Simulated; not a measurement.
**How fast states decay through BaCS3**

Wanted: the relaxed cell of BaCS3, its band edges and its decay constants. It is built by putting S for O in the BaCO3 structure of space group R3m, with the volume rescaled by atomic radii. The parent structure comes from the Materials Project.

Program: an electronic-structure code. Level of theory: PBE DFT, plane waves, PAW files, in the first sound run; inputs show where later runs differ. Results are calculated unless marked as measured.

The structure was built from a prototype and need not be the compound's stable phase.

## 1. Starting point

The structure is trigonal, space group R3m (No. 160). Conventional cell: a = 5.968 Å, b = 5.968 Å, c = 9.991 Å, α = 90.00°, β = 90.00°, γ = 120.00°. Nearest to Ba lie 9 S at 3.05 to 3.17 Å and 3 C at 3.61 Å. Nearest to C lie 3 S at 1.43 Å and 3 Ba at 3.61 Å. S has 1 C at 1.43 Å and 3 Ba at 3.05 to 3.17 Å nearest. It derives from BaCO3. S for O in the BaCO3 structure of space group R3m. Farther neighbours and most contacts between anions are not listed.

## 2. Relaxing the new crystal

The substituted atoms don't fit the parent's cell, so cell and atoms relax together. A small smearing keeps the run stable in case the gap closes on the way.

The input, input.yaml:

```yaml
crystal:
  lattice:
    - [2.9840335178, 1.7228325548, 3.3303892293]
    - [-2.9840335178, 1.7228325548, 3.3303892293]
    - [0.0, -3.4456651095, 3.3303892293]
  atoms:
    - { symbol: Ba, position: [0.02737796, 0.02737796, 0.02737796] }
    - { symbol: C, position: [0.46735411, 0.46735411, 0.46735411] }
    - { symbol: S, position: [0.18721907, 0.60302492, 0.60302492] }
    - { symbol: S, position: [0.60302492, 0.18721907, 0.60302492] }
    - { symbol: S, position: [0.60302492, 0.60302492, 0.18721907] }
kpoints:
  mp_grid: { grid: [6, 6, 6] }
scf:
  occupations: { method: gaussian, width: 0.03 }
hamiltonian:
  xc: pbe
output:
  forces: true
  stress: true
relax:
  f_tol: 0.02
  max_steps: 60
  cell: {}
```

On the command line:

```console
> dft run input.yaml --threads 2 --pin off --max-ram 4096MiB --backend cpu --events-out ev --progress --plain --runs-dir out
```

Numbers of over 12 decimals in the logs are rounded to 6 here.

Log:

```text
Engine: dft, x86_64-unknown-linux-gnu
Pseudopotentials: kind: paw
Pseudopotential: Ba, paw, valence charge 10, recommended cutoff 420 eV (normal), Ba.paw
Pseudopotential: C, paw, valence charge 4, recommended cutoff 420 eV (normal), C.paw
Pseudopotential: S, paw, valence charge 6, recommended cutoff 420 eV (normal), S.paw
Functional definition: PBE
  parameter kappa = 0.804
  parameter beta = 0.066725
  exchange = pbe_x(kappa = kappa, mu = beta*pi^2/3)
  correlation = pbe_c(beta = beta)
Crystal: 5 atoms, lattice volume = 102.729 Å³
Basis set: ecut = 420 eV, 1997 PW (Γ), exchange–correlation on 72×72×72 points (8 copies of the dense FFT grid, shifted against one another)
Bands: 21, of which v1, the nominal top of the filled ones, is band 16 counted from 1 (15 counted from 0)
Symmetry: 6 space group operations
Space group: R3m (ITA 160), of the structure as read, at distance tolerance 4.7e-5 Å
k-points: 32 of 216 (time reversal used)
Non-local potential: Ba, projectors of the file, l = 0: 3, l = 1: 2, l = 2: 2, l = 3: 2
Non-local potential: C, projectors of the file, l = 0: 2, l = 1: 2, l = 2: 1
Non-local potential: S, projectors of the file, l = 0: 2, l = 1: 2, l = 2: 2
PAW form: soft (Blöchl's): semilocal exchange-correlation on the pseudo side does not see the compensation charge
PAW one-centre angular grid: Ba, 194 points (default); XC on 64 Gauss nodes
PAW one-centre angular grid: C, 110 points (default); XC on 64 Gauss nodes
PAW one-centre angular grid: S, 110 points (default); XC on 64 Gauss nodes
Initial density: superposition of atomic densities (neutral atoms: chi_scale 0, normalization atom), corrected by the library's trained network
Initial wavefunctions: pseudopotential atomic-orbital guess
Functional: x = pbe(κ = 0.804, μ = 0.219515), c = pbe(β = 0.066725)
SCF iter   1: F=—  HF=-8903.770684 eV  |F-HF|=—  |Δ(HF+E_count)|=         —  Δρ=1.12e-2  dr2=1.35e-1  ethr=1.77e-3  ⟨swp⟩=8.6  Hψ=4374  notcnv=0
preconditioner: auto → Resta (q_TF=auto, 2.246 Å⁻¹)  ε∞=4.0  [insulator: Δε(μ)=0.275 eV  Ē_g=11.174 eV  σ=0.030 eV  W_gap=1.00  n_scr=20 (ndim 8)  ℏωp=19.4 eV  f_vac=0.022  D(μ)=0.00/eV (n_scr^D=0)  ε∞_Penn≈4.0]
SCF iter   2: F=—  HF=-8903.715951 eV  |F-HF|=—  |Δ(HF+E_count)|=   5.47e-2  Δρ=3.39e-3  dr2=8.75e-3  ethr=4.21e-4  ⟨swp⟩=2.1  Hψ=1539  notcnv=0  defer=31
SCF iter   3: F=—  HF=-8903.714365 eV  |F-HF|=—  |Δ(HF+E_count)|=   1.59e-3  Δρ=1.41e-3  dr2=1.56e-3  ethr=2.73e-5  ⟨swp⟩=2.9  Hψ=1173  notcnv=0  defer=31
SCF iter   4: F=—  HF=-8903.715225 eV  |F-HF|=—  |Δ(HF+E_count)|=   8.59e-4  Δρ=2.25e-4  dr2=7.00e-5  ethr=4.88e-6  ⟨swp⟩=2.3  Hψ=1063  notcnv=0  defer=31
SCF iter   5: F=—  HF=-8903.715273 eV  |F-HF|=—  |Δ(HF+E_count)|=   4.88e-5  Δρ=5.48e-5  dr2=3.88e-6  ethr=2.19e-7  ⟨swp⟩=2.0  Hψ=1068  notcnv=0  defer=31
SCF iter   6: F=—  HF=-8903.715278 eV  |F-HF|=—  |Δ(HF+E_count)|=   4.14e-6  Δρ=1.33e-5  dr2=2.87e-7  ethr=1.21e-8  ⟨swp⟩=2.1  Hψ=1073  notcnv=0  defer=31
SCF iter   7: F=-8903.715278 eV  HF=-8903.715278 eV  |F-HF|=2.18e-8  |Δ(HF+E_count)|=   2.27e-7  Δρ=3.55e-6  dr2=2.06e-8  ethr=3.13e-10  ⟨swp⟩=5.0  Hψ=2610  notcnv=0
SCF 1 converged in 7 iterations: F = -8903.715278 eV  dr2 = 2.06e-8
  greatest PAW one-centre occupation: 0.955 electrons in one spin orbital (limit 2), on the Ba atom at site 0 (counted from 0), in its partial waves of l = 0
relax step   1: F+E_penalty+E_count = -8903.71527783 eV  Δ(F+E_penalty+E_count) = +0.000e0 eV  max|allowed force component| = 1.800e1 eV/Å  Δτ_max = 0.0000 Å  P = +46.930 GPa  Ω = 102.729 Å³  (7 SCF iters, dr2 threshold 1.00e-7 eV, accepted)
Crystal: 5 atoms, lattice volume = 116.318 Å³
Basis set: ecut = 420 eV, 2267 PW (Γ), exchange–correlation on 72×72×72 points (8 copies of the dense FFT grid, shifted against one another)
Initial density: handed on by an earlier stage of this run
Initial wavefunctions: those handed on with the density
SCF iter   1: F=—  HF=-8908.746279 eV  |F-HF|=—  |Δ(HF+E_count)|=         —  Δρ=2.89e-2  dr2=1.14e0  ethr=3.10e-3  ⟨swp⟩=7.8  Hψ=4500  notcnv=0
preconditioner: auto → Resta (q_TF=auto, 2.200 Å⁻¹)  ε∞=3.7  [insulator: Δε(μ)=0.994 eV  Ē_g=11.422 eV  σ=0.030 eV  W_gap=1.00  n_scr=20 (ndim 8)  ℏωp=18.9 eV  f_vac=0.040  D(μ)=0.00/eV (n_scr^D=0)  ε∞_Penn≈3.7]
SCF iter   2: F=—  HF=-8908.441650 eV  |F-HF|=—  |Δ(HF+E_count)|=   3.05e-1  Δρ=8.53e-3  dr2=1.12e-1  ethr=3.10e-3  ⟨swp⟩=2.8  Hψ=1584  notcnv=0  defer=31
SCF iter   3: F=—  HF=-8908.413285 eV  |F-HF|=—  |Δ(HF+E_count)|=   2.84e-2  Δρ=3.67e-3  dr2=2.59e-2  ethr=3.50e-4  ⟨swp⟩=3.5  Hψ=1278  notcnv=0  defer=32
SCF iter   4: F=—  HF=-8908.408151 eV  |F-HF|=—  |Δ(HF+E_count)|=   5.13e-3  Δρ=7.28e-4  dr2=1.18e-3  ethr=8.09e-5  ⟨swp⟩=4.0  Hψ=1366  notcnv=0  defer=32
SCF iter   5: F=—  HF=-8908.408709 eV  |F-HF|=—  |Δ(HF+E_count)|=   5.57e-4  Δρ=1.87e-4  dr2=4.94e-5  ethr=3.69e-6  ⟨swp⟩=2.0  Hψ=1099  notcnv=0  defer=32
SCF iter   6: F=—  HF=-8908.408793 eV  |F-HF|=—  |Δ(HF+E_count)|=   8.38e-5  Δρ=4.12e-5  dr2=2.73e-6  ethr=1.54e-7  ⟨swp⟩=2.1  Hψ=1176  notcnv=0  defer=30
SCF iter   7: F=-8908.408798 eV  HF=-8908.408798 eV  |F-HF|=2.75e-7  |Δ(HF+E_count)|=   5.31e-6  Δρ=1.07e-5  dr2=1.21e-7  ethr=1.56e-9  ⟨swp⟩=5.8  Hψ=2913  notcnv=0
SCF 2 converged in 7 iterations: F = -8908.408798 eV  dr2 = 1.21e-7
  greatest PAW one-centre occupation: 0.954 electrons in one spin orbital (limit 2), on the Ba atom at site 0 (counted from 0), in its partial waves of l = 0
relax step   2: F+E_penalty+E_count = -8908.40879839 eV  Δ(F+E_penalty+E_count) = -4.694e0 eV  max|allowed force component| = 8.108e0 eV/Å  Δτ_max = 0.1383 Å  P = +18.627 GPa  Ω = 116.318 Å³  energy of the carried Pulay correction = -4.838e-3 eV  (7 SCF iters, dr2 threshold 5.00e-7 eV, accepted)
Crystal: 5 atoms, lattice volume = 118.813 Å³
Basis set: ecut = 420 eV, 2351 PW (Γ), exchange–correlation on 72×72×72 points (8 copies of the dense FFT grid, shifted against one another)
iter 1 solved again at ethr=2.29e-3 eV; its pass at ethr=3.10e-3 eV (dr2=7.33e-1 eV) is discarded
SCF iter   1: F=—  HF=-8909.997761 eV  |F-HF|=—  |Δ(HF+E_count)|=         —  Δρ=2.41e-2  dr2=6.99e-1  ethr=2.29e-3  ⟨swp⟩=1.0  Hψ=5106  notcnv=0
preconditioner: auto → Resta (q_TF=auto, 2.192 Å⁻¹)  ε∞=3.9  [insulator: Δε(μ)=0.615 eV  Ē_g=11.028 eV  σ=0.030 eV  W_gap=1.00  n_scr=20 (ndim 8)  ℏωp=18.7 eV  f_vac=0.028  D(μ)=0.00/eV (n_scr^D=0)  ε∞_Penn≈3.9]
SCF iter   2: F=—  HF=-8909.852012 eV  |F-HF|=—  |Δ(HF+E_count)|=   1.46e-1  Δρ=8.79e-3  dr2=4.85e-2  ethr=2.18e-3  ⟨swp⟩=3.0  Hψ=1364  notcnv=0
[...]
relax step   3: F+E_penalty+E_count = -8909.84626734 eV  Δ(F+E_penalty+E_count) = -1.437e0 eV  max|allowed force component| = 1.921e0 eV/Å  Δτ_max = 0.1596 Å  P = +6.290 GPa  Ω = 118.813 Å³  energy of the carried Pulay correction = -5.662e-3 eV  (7 SCF iters, dr2 threshold 5.00e-7 eV, accepted)
[... from here on, the SCF cycles and remarks between the steps are left out ...]
relax step   4: F+E_penalty+E_count = -8910.19412401 eV  Δ(F+E_penalty+E_count) = -3.479e-1 eV  max|allowed force component| = 6.342e-1 eV/Å  Δτ_max = 0.1950 Å  P = +2.531 GPa  Ω = 122.179 Å³  energy of the carried Pulay correction = -6.745e-3 eV  (7 SCF iters, dr2 threshold 5.00e-7 eV, accepted)
relax step   5: F+E_penalty+E_count = -8910.24586111 eV  Δ(F+E_penalty+E_count) = -5.174e-2 eV  max|allowed force component| = 1.887e-1 eV/Å  Δτ_max = 0.0435 Å  P = +1.083 GPa  Ω = 123.707 Å³  energy of the carried Pulay correction = -7.227e-3 eV  (6 SCF iters, dr2 threshold 5.00e-7 eV, accepted)
relax step   6: F+E_penalty+E_count = -8910.25446670 eV  Δ(F+E_penalty+E_count) = -8.606e-3 eV  max|allowed force component| = 1.544e-1 eV/Å  Δτ_max = 0.0110 Å  P = +0.268 GPa  Ω = 125.056 Å³  energy of the carried Pulay correction = -7.646e-3 eV  (5 SCF iters, dr2 threshold 5.00e-7 eV, accepted)
relax step   7: F+E_penalty+E_count = -8910.25855141 eV  Δ(F+E_penalty+E_count) = -4.085e-3 eV  max|allowed force component| = 1.138e-1 eV/Å  Δτ_max = 0.0156 Å  P = -0.064 GPa  Ω = 126.059 Å³  energy of the carried Pulay correction = -7.955e-3 eV  (5 SCF iters, dr2 threshold 5.00e-7 eV, accepted)
relax step   8: F+E_penalty+E_count = -8910.26120758 eV  Δ(F+E_penalty+E_count) = -2.656e-3 eV  max|allowed force component| = 6.441e-2 eV/Å  Δτ_max = 0.0223 Å  P = -0.148 GPa  Ω = 126.737 Å³  energy of the carried Pulay correction = -8.162e-3 eV  (5 SCF iters, dr2 threshold 5.00e-7 eV, accepted)
relax step   9: F+E_penalty+E_count = -8910.26227025 eV  Δ(F+E_penalty+E_count) = -1.063e-3 eV  max|allowed force component| = 3.323e-2 eV/Å  Δτ_max = 0.0166 Å  P = -0.081 GPa  Ω = 126.699 Å³  energy of the carried Pulay correction = -8.150e-3 eV  (5 SCF iters, dr2 threshold 2.59e-7 eV, accepted)
relax step  10: F+E_penalty+E_count = -8910.26298661 eV  Δ(F+E_penalty+E_count) = -7.164e-4 eV  max|allowed force component| = 1.869e-2 eV/Å  Δτ_max = 0.0169 Å  P = -0.025 GPa  Ω = 126.351 Å³  energy of the carried Pulay correction = -8.044e-3 eV  (6 SCF iters, dr2 threshold 6.90e-8 eV, accepted)
relax step  11: F+E_penalty+E_count = -8910.26315711 eV  Δ(F+E_penalty+E_count) = -1.705e-4 eV  max|allowed force component| = 1.633e-2 eV/Å  Δτ_max = 0.0046 Å  P = -0.013 GPa  Ω = 126.116 Å³  energy of the carried Pulay correction = -7.972e-3 eV  (6 SCF iters, dr2 threshold 6.95e-9 eV, accepted)
relax step  12: F+E_penalty+E_count = -8910.28263238 eV  Δ(F+E_penalty+E_count) = -1.948e-2 eV  max|allowed force component| = 1.734e-2 eV/Å  Δτ_max = 0.0000 Å  P = +0.170 GPa  Ω = 126.116 Å³  stress off target by 2.01e-1 GPa  SCF on the basis re-selected at this cell (its energy is not comparable with the rows above)  (6 SCF iters)
relax step  13: F+E_penalty+E_count = -8910.27724092 eV  Δ(F+E_penalty+E_count) = +5.391e-3 eV  max|allowed force component| = 3.002e-1 eV/Å  Δτ_max = 0.0240 Å  P = +0.102 GPa  Ω = 127.440 Å³  energy of the carried Pulay correction = -3.664e-4 eV  (6 SCF iters, dr2 threshold 1.01e-7 eV, rejected (line search))
relax step  14: F+E_penalty+E_count = -8910.28275637 eV  Δ(F+E_penalty+E_count) = -1.240e-4 eV  max|allowed force component| = 5.587e-4 eV/Å  Δτ_max = 0.0019 Å  P = +0.009 GPa  Ω = 126.817 Å³  energy of the carried Pulay correction = -1.955e-4 eV  (9 SCF iters, accepted)
iter 1 solved again at ethr=1.13e-6 eV; its pass at ethr=3.10e-3 eV (dr2=3.60e-4 eV) is discarded
SCF iter   1: F=—  HF=-8910.282792 eV  |F-HF|=—  |Δ(HF+E_count)|=         —  Δρ=8.80e-6  dr2=1.48e-8  ethr=1.13e-6  ⟨swp⟩=3.0  Hψ=6040  notcnv=0
eigensolver tolerance schedule: the retry pair's looser diagonalisation over-reported the residual by 24339.48 of it (diagonalisation noise at an unbounded share of the residual, at the tolerance the schedule requests for it); recorded, not acted on — ethr = c·dr2/N_el stays at c = 1.0e-1
preconditioner: auto → Resta (q_TF=auto, 2.169 Å⁻¹)  ε∞=3.8  [insulator: Δε(μ)=0.958 eV  Ē_g=10.878 eV  σ=0.030 eV  W_gap=1.00  n_scr=20 (ndim 8)  ℏωp=18.1 eV  f_vac=0.017  D(μ)=0.00/eV (n_scr^D=0)  ε∞_Penn≈3.8]
SCF iter   2: F=—  HF=-8910.282936 eV  |F-HF|=—  |Δ(HF+E_count)|=   1.44e-4  Δρ=4.95e-6  dr2=7.04e-9  ethr=4.62e-11  ⟨swp⟩=3.2  Hψ=1703  notcnv=0
SCF iter   3: F=—  HF=-8910.282936 eV  |F-HF|=—  |Δ(HF+E_count)|=   7.95e-8  Δρ=1.99e-6  dr2=1.61e-9  ethr=2.20e-11  ⟨swp⟩=2.1  Hψ=1075  notcnv=0
SCF iter   4: F=—  HF=-8910.282936 eV  |F-HF|=—  |Δ(HF+E_count)|=   1.17e-8  Δρ=6.18e-7  dr2=8.13e-11  ethr=5.04e-12  ⟨swp⟩=2.6  Hψ=1110  notcnv=0
SCF iter   5: F=-8910.282936 eV  HF=-8910.282936 eV  |F-HF|=3.64e-12  |Δ(HF+E_count)|=   1.28e-9  Δρ=1.71e-7  dr2=2.88e-11  ethr=1.00e-12  ⟨swp⟩=4.1  Hψ=2325  notcnv=0
SCF 15 converged in 5 iterations: F = -8910.282936 eV  dr2 = 2.88e-11
relax step  15: F+E_penalty+E_count = -8910.28293631 eV  Δ(F+E_penalty+E_count) = -1.799e-4 eV  max|allowed force component| = 5.757e-4 eV/Å  Δτ_max = 0.0000 Å  P = +0.010 GPa  Ω = 126.817 Å³  stress off target by 1.78e-2 GPa  SCF on the basis re-selected at this cell (its energy is not comparable with the rows above)  (5 SCF iters)
basis re-selected at this cell: Δ(F+E_penalty+E_count) = -1.799e-4 eV, ΔP = +0.000 GPa vs the last step (what re-selecting the basis moved, of the pressure what is left beyond the Pulay correction that the steps carried, after the strain that the cell walked since its last selection, with what the two solves' SCF thresholds leave and, on support functions, any second-order correction that the steps lacked; it is no m [...]
SCF converged after 5 iterations
Free energy (F): -8910.282936 eV
Harris-Foulkes:  -8910.282936 eV  (|F-HF|=3.64e-12)
Internal energy: -8910.282936 eV  (E = F + TS)
E sigma→0 (E₀):  -8910.282936 eV
Fermi energy:    5.865871 eV
--- Per-component energies (eV) ---
  E_band       = -102.597488
  E_kinetic    = 576.366142
  E_local      = -930.320713  (includes V_loc(G=0)·N_el)
  E_nonlocal   = 169.236413
  E_hartree    = 297.695234
  E_xc         = -507.005601
  E_vxc        = -456.630976  (∫ρ·V_xc dr)
  E_paw        = -7125.442128  (= ΣΔE_a)
  E_vpaw       = -56.638822  (= ΣTr[D̂ρ^β])
  E_aug_tail   = 0.000009  (compensation charges beyond the density's cutoff)
  E_ewald      = -1390.812293
  E_smearing   = -0.000000  (= −TS)
  E_closure    = -0.000000  (closes the sum)
  Σ components = -8910.282936   (vs F -8910.282936, Δ=0.00e0)
--- Forces (eV/Å), atoms counted from 1 ---
  atom   1  Ba    -0.00000000    -0.00000000    -0.00050585
  atom   2  C     -0.00000000     0.00000000     0.00053615
  atom   3  S      0.00049858     0.00028786    -0.00001033
  atom   4  S     -0.00049858     0.00028786    -0.00001033
  atom   5  S     -0.00000000    -0.00057571    -0.00001033
  max |Σ_I F_I| component: 6.96e-7 eV/Å
--- Stress (GPa, compression-positive) ---
        0.005606      -0.000000       0.000000
       -0.000000       0.005606       0.000000
       -0.000000       0.000000       0.017796
  P = ⅓ Tr σ = 0.0097 GPa (0.097 kbar)
--- Relaxed structure (13 steps of the walk, 12 accepted, 2 SCFs on fresh bases) ---
  F+E_penalty+E_count = -8910.28293631 eV   max|allowed force component| = 5.757e-4 eV/Å   (the final SCF, on the basis selected at the relaxed cell)
  cell:  # Å, volume = 126.8174 Å³
    - [3.230253, 1.864987, 3.508448]
    - [-3.230253, 1.864987, 3.508448]
    - [-2.907066746026254e-17, -3.729975, 3.508448]
  atoms:
    - { symbol: Ba, position: [0.054310, 0.054310, 0.054310] }
    - { symbol: C, position: [0.462363, 0.462363, 0.462363] }
    - { symbol: S, position: [0.150093, 0.610618, 0.610618] }
    - { symbol: S, position: [0.610618, 0.150093, 0.610618] }
    - { symbol: S, position: [0.610618, 0.610618, 0.150093] }
```

Wall time 28 s (2 threads of Intel Xeon 6975P-C (Granite Rapids), shared host); peak memory 0.47 GiB.

Step by step:

| step | energy less that of the first step (eV) | largest force component (eV/Å) | pressure (GPa) | volume (Å³) |
| --- | --- | --- | --- | --- |
| 1 | 0.0000 | 18.0014 | 46.93 | 102.73 |
| 2 | -4.6935 | 8.1081 | 18.63 | 116.32 |
| 3 | -6.1310 | 1.9211 | 6.29 | 118.81 |
| 4 | -6.4788 | 0.6342 | 2.53 | 122.18 |
| 5 | -6.5306 | 0.1887 | 1.08 | 123.71 |
| 6 | -6.5392 | 0.1544 | 0.27 | 125.06 |
| 7 | -6.5433 | 0.1138 | -0.06 | 126.06 |
| 8 | -6.5459 | 0.0644 | -0.15 | 126.74 |
| 9 | -6.5470 | 0.0332 | -0.08 | 126.70 |
| 10 | -6.5477 | 0.0187 | -0.02 | 126.35 |
| 11 | -6.5479 | 0.0163 | -0.01 | 126.12 |
| 12* | -6.5674 | 0.0173 | 0.17 | 126.12 |
| 13 | -6.5620 | 0.3002 | 0.10 | 127.44 |
| 14 | -6.5675 | 0.0006 | 0.01 | 126.82 |
| 15* | -6.5677 | 0.0006 | 0.01 | 126.82 |

Relaxation steps marked * repeat the geometry before them on a plane-wave basis chosen anew for their cell, so energy and pressure can jump there. Relaxation step 13 was tried and not accepted.

The run keeps the 6 symmetry operations that it works with, so distortions that break them were not tested.

| conventional cell, symmetrised | before | after | change |
| --- | --- | --- | --- |
| a (Å) | 5.968 | 6.461 | +8.3 % |
| b (Å) | 5.968 | 6.461 | +8.3 % |
| c (Å) | 9.991 | 10.525 | +5.3 % |
| volume (Å³/atom) | 20.55 | 25.36 | +23.4 % |

The atoms that moved most (Å, as changes of fractional coordinates times the final cell):

| atom | dx | dy | dz | length |
| --- | --- | --- | --- | --- |
| Ba1 | 0.000 | 0.000 | 0.283 | 0.283 |
| S5 | 0.000 | 0.167 | -0.077 | 0.184 |
| S4 | 0.144 | -0.083 | -0.077 | 0.184 |
| S3 | -0.144 | -0.083 | -0.077 | 0.184 |
| C2 | 0.000 | 0.000 | -0.053 | 0.053 |

The relaxed structure:

```xyz
5
Lattice="3.2303 1.8650 3.5084 -3.2303 1.8650 3.5084 0.0000 -3.7300 3.5084" Properties=species:S:1:pos:R:3 pbc="T T T"
Ba    0.0000    0.0000    0.5716
C     0.0000    0.0000    4.8665
S    -1.4876   -0.8589    4.8112
S     1.4876   -0.8589    4.8112
S     0.0000    1.7177    4.8112
```

This step gave:

- free energy: -8910.2829 eV
- Fermi energy: 5.866 eV
- pressure: 0.009669 GPa

The largest force component on a free atom ends at 5.8e-4 eV/Å.

[end of part 1 of 3]

[Logs are printed without paths, hosts, clocks, repeated set-up lines and the standing remarks that a program may print on its own settings, such as how far it seeks lower states.]

[Hosts, paths, dates, database ids (printed as entryN), source tags and the programs' standing remarks are cut or masked in the printed files.]
